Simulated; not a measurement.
## AgC (built on the sites of a database entry of LiC), mode at Γ of 95.8i cm⁻¹, pattern of space group no. 44: energy from the parent against largest atomic shift, fitted and tested on a withheld row

System: AgC (built on the sites of a database entry of LiC), mode at Γ of 95.8i cm⁻¹, pattern of space group no. 44, 2 Ag and 2 C in the cell. Cell as run: a = 4.345, b = 4.345, c = 4.345 Å, angles 132.0, 112.0, 87.6°, 4 atoms. From the study “AgC (built on the sites of a database entry of LiC): a soft mode frozen in”.

Method: DFT PBEsol, scalar-relativistic, plane waves, PAW. Settings shared by all rows: cutoff 420 eV, 8×8×8 k-mesh. Each path keeps the symmetry of its pattern, so a lower phase may lie along a pattern not tried. The q mesh stands for a supercell only 7.1 Å across, so branches between the solved wavevectors are rough. The starting cell was built on a prototype and not taken from a measurement, so the phase need not exist.

The table, with one value held back:

| largest atomic shift (Å) | energy from the parent (meV/atom) |
| --- | --- |
| 0 | 0.00 |
| 0.04 | -0.18 |
| 0.08 | -0.68 |
| 0.14 | -1.78 |
| 0.22 | -2.92 |
| 0.32 | -0.76 |
| 0.45 | ? |

What energy from the parent should the row at largest atomic shift = 0.45 Å hold? Fit a suitable law to the other rows.

**Law.** Measured from the parent, where it is zero, the energy is expanded in even powers of the amplitude, as for a mode whose two signs are alike. In symbols, E = c2 u² + c4 u⁴ + c6 u⁶, with energy from the parent in meV/atom.

**Fit.** Least squares on 5 rows gives c2 = -112.778, c4 = 1133.18 and c6 = -1018.63.

| largest atomic shift (Å) | computed | fit | computed − fit |
| --- | --- | --- | --- |
| 0.04 | -0.18 | -0.178 | -0.002 |
| 0.08 | -0.68 | -0.676 | -0.004 |
| 0.14 | -1.78 | -1.783 | 0.003 |
| 0.22 | -2.92 | -2.919 | -0.001 |
| 0.32 | -0.76 | -0.760 | 0.000 |

The quadratic term is negative, so the parent is unstable along this mode; the fit's minimum lies at u = 0.232 Å, 2.95 meV/atom down.

**Prediction.** At largest atomic shift = 0.45 Å the law predicts 15.171 meV/atom. The computed value is 15.97 meV/atom, 0.799 above the prediction (5.3 % of it). The row lies beyond the fitted rows, so this is an extrapolation. The miss is 310 times the rms residual of the fit, 0.003.

So the prediction fails: the law follows the fitted rows but not this one.

Wall times in the study that this comes from, which may hold more runs than are used here (PBEsol, AgC, 4 atoms, cutoff 420 eV), all on 8 threads of Intel Xeon Platinum 8259CL at 2.50GHz (Skylake/Cascade Lake), shared host:

| run | k-mesh | q-mesh | runs | wall time |
| --- | --- | --- | --- | --- |
| SCF | 6×6×6 | – | 1 | 0.75 s |
| cell relaxation | 6×6×6 | – | 1 | 4.4 s |
| cell relaxation | 8×8×8 | – | 2 | 4.2 to 5 s each |
| DFPT phonons and Raman tensors | 8×8×8 | – | 1 | 11 min |
| DFPT phonons | 8×8×8 | 2×2×2 | 1 | 88 s |
| SCF | 8×8×8 | – | 7 | 1.1 to 2.2 s each |

[Hosts, paths, dates, database ids (printed as entryN), source tags and the programs' standing remarks are cut or masked in the printed files.]
